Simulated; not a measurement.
# Ionisation potential and electron affinity of PtS2/PtS2 (1T bilayer), part 2 of 2

Aim: where the band edges of PtS2/PtS2 (1T bilayer) lie below the vacuum, level by level.

Density functionals and G0W0, plane waves, PAW, Coulomb interaction cut off across the vacuum. Known limits of the many-body steps: not at the basis limit; coarse mesh for a sheet; no spin polarisation; d states lean on the start; no spin-orbit coupling.

So far. Step 2 (PBE, 6×6×1 mesh): The gap is indirect, with the least direct gap 0.36 eV higher. Step 3 (HSE06, 6×6×1 mesh): The gap stands +0.71 eV against PBE.

## (4) G0W0@PBE, 279 bands, 6×6×1 mesh

Now the one-shot GW correction: screening in the RPA, then the self-energy of the levels asked for. This step takes PAW set soft_1 files.

This step: G0W0 on PBE, plane waves, PAW; PAW set soft_1.

Contents of input.yaml:

```yaml
crystal:
  lattice:
    - [3.5482056439, 0.0, 0.0]
    - [-1.774102822, 3.0728362255, 0.0]
    - [0.0, 0.0, 38.4]
  atoms:
    - { symbol: Pt, position: [0.0, 0.0, 0.4332289893] }
    - { symbol: S, position: [0.3333333333, 0.6666666667, 0.4652881175] }
    - { symbol: S, position: [0.6666666667, 0.3333333333, 0.400925921] }
    - { symbol: Pt, position: [0.6666666667, 0.3333333333, 0.5667291691] }
    - { symbol: S, position: [0.3333333333, 0.6666666667, 0.599074079] }
    - { symbol: S, position: [0.0, 0.0, 0.5348263954] }
  periodic: [true, true, false]
kpoints:
  mp_grid: { grid: [6, 6, 1] }
hamiltonian:
  xc: pbe
  pseudopotentials: { kind: paw, paw: { folder: soft_1 } }
scf:
  occupations: { method: fixed }
gw:
  n_empty_bands: 249
  ecut_chi: 41
  qp_bands: [v2, c2]
  qp_kpoints: band_edges
  screening: { model: contour_deformation }
```

The run is started by

```console
dft run input.yaml --threads 4 --pin off --max-ram 17510MiB --backend cpu --events-out ev --progress --plain --runs-dir out
```

Numbers of over 12 decimals in the logs are rounded to 6 here.

The log of the run:

```text
[...]
Crystal: 6 atoms, lattice volume = 418.677 Å³
Basis set: ecut = 420 eV, 8067 PW (Γ)
Bands: 36, of which v1, the nominal top of the filled ones, is band 30 counted from 1 (29 counted from 0)
Symmetry: 6 space group operations
[...]
k-points: 7 of 36 (time reversal used)
[...]
1    32     -4.1123   -16.3810    -2.6530   -19.8335  0.7321    -3.2868    -3.3128  root
[...]
6    29     -6.9683   -25.3861     3.7252   -21.6620  0.7110    -6.9673    -6.9673  root
     6    30     -6.9552   -25.2396     3.7089   -21.5253  0.7098    -6.9606    -6.9606  root
     6    31     -4.4823   -16.7011    -2.8325   -20.3543  0.7312    -3.6359    -3.6616  root
     6    32     -4.2774   -16.2238    -2.9833   -20.0266  0.7273    -3.4298    -3.4579  root
[key lines of the parts left out:]
SCF converged after 13 iterations
Free energy (F): -28659.801143 eV
Fermi energy:    -5.802411 eV
```

It took 1.7 min on 4 threads of Arm Neoverse V2, shared host; peak memory 2.7 GiB; 6.6 min of CPU time.

This step gave:

- bands summed: 279
- plane waves in the screening matrix: 227
- G0W0 gap on the mesh: 1.990 eV
- k of the valence top: 0, 0.1667, 0
- k of the conduction bottom: 0.1667, 0.1667, 0
- starting gap on the mesh: 1.320 eV
- least direct G0W0 gap on the computed points: 2.108 eV

The gap on the mesh goes from 1.32 eV to 1.99 eV, a correction of +0.67 eV, though a band edge has moved to another state. The start differs from the 1.04 eV found before because this mesh misses an edge.

## (5) G0W0@PBE, 647 bands, 6×6×1 mesh

Another rung: the empty bands reach about as high as the screening cutoff, so the two stay in balance.

Edit input.yaml of step 4 so:

```diff
@@ -20,5 +20,6 @@
   occupations: { method: fixed }
+  convergence: { dr2_threshold: 1.0e-10 }
 gw:
-  n_empty_bands: 249
-  ecut_chi: 41
+  n_empty_bands: 617
+  ecut_chi: 75.0
   qp_bands: [v2, c2]
```

The log of the run:

```text
[...]
Crystal: 6 atoms, lattice volume = 418.677 Å³
Basis set: ecut = 420 eV, 8067 PW (Γ)
Bands: 36, of which v1, the nominal top of the filled ones, is band 30 counted from 1 (29 counted from 0)
Symmetry: 6 space group operations
[...]
k-points: 7 of 36 (time reversal used)
[...]
1    32     -4.1124   -16.3810    -2.9103   -19.8335  0.7262    -3.5599    -3.5701  root
[...]
6    29     -6.9684   -25.3860     3.4665   -21.6620  0.7053    -7.2285    -7.2260  root
     6    30     -6.9552   -25.2395     3.4494   -21.5253  0.7044    -7.2229    -7.2201  root
     6    31     -4.4823   -16.7012    -3.0834   -20.3543  0.7255    -3.9018    -3.9126  root
     6    32     -4.2774   -16.2238    -3.2416   -20.0266  0.7215    -3.7048    -3.7162  root
[key lines of the parts left out:]
SCF converged after 17 iterations
Free energy (F): -28659.801143 eV
Fermi energy:    -5.802420 eV
```

The job ended after 10 min (4 threads; peak memory 7.4 GiB).

Numbers from this step:

- bands summed: 647
- plane waves in the screening matrix: 673
- G0W0 gap on the mesh: 2.052 eV
- k of the valence top: 0, 0.1667, 0
- k of the conduction bottom: 0.1667, 0.1667, 0
- starting gap on the mesh: 1.320 eV
- least direct G0W0 gap on the computed points: 2.167 eV

Against the run with 6×6×1 mesh, 249 empty bands, screening to 41 eV, PAW set soft_1 files, the gap moves by +0.06 eV.

## (6) Edges on one scale

Energies in eV below the vacuum level of the top face. Times are wall times on 4 threads of Arm Neoverse V2, shared host, good to a factor of about two.

```
              level   mesh  ionisation potential  electron affinity  difference     time
                PBE  6×6×1                  5.81               4.78        1.04    8.1 s
              HSE06  6×6×1                  6.37               4.63        1.74  2.5 min
G0W0@PBE, 279 bands  6×6×1                  5.72               3.73        1.99  1.7 min
G0W0@PBE, 647 bands  6×6×1                  6.03               3.98        2.05   10 min
```

## (7) What came out

```
PBE                                           : IP 5.81 eV, EA 4.78 eV
HSE06                                         : IP 6.37 eV, EA 4.63 eV
G0W0@PBE, 647 bands (short of the band limit) : IP 6.03 eV, EA 3.98 eV
estimated G0W0 limit                          : IP 6.26 eV, EA 4.17 eV
known limits                                  : not at the basis limit; coarse mesh for a sheet; no spin polarisation; d states lean on the start; no spin-orbit coupling
```

In words: From 279 to 647 bands the ionisation potential grows by +0.31 eV while the gap changes by +0.06 eV. A line in one over the bands estimates limits of 6.26 eV and 4.17 eV. The sheet has a dipole: the vacuum levels of its two faces differ (by 0.12 eV in one of the runs), so the bottom face's values shift. The 6×6×1 mesh misses a band edge: over a band path and the mesh of a run apart the PBE gap is 1.04 eV, so the G0W0 gap over the zone may lie about 0.28 eV below its value on the mesh. Absolute G0W0 levels, the valence edge above all, usually converge more slowly with bands than the gap, and all values hold for this one mesh. The mesh in the plane is coarse for a sheet; gap and any exciton binding can still move on denser ones. The runs have no spin polarisation. For a closed low-spin shell that is the natural state; where a d or f shell is open it is a constraint, and the gap is then not the crystal's own. With d states at the gap, one-shot GW leans hard on its start. The many-body steps are scalar-relativistic: spin-orbit coupling is not in them.

[Paths, hosts, dates, memory and timing lines, banners, echoed tables and standing remarks are left out of the program output.]

[Logs are printed without paths, hosts, clocks, repeated set-up lines and the standing remarks that a program may print on its own settings, such as how far it seeks lower states.]

[Runs of the session that timed out or met a known fault of the program may be left out.]

[Cells called generated may have been cut or substituted from an entry of the Crystallography Open Database or the Materials Project.]

[Hosts, paths, dates, database ids (printed as entryN), source tags and the programs' standing remarks are cut or masked in the printed files.]
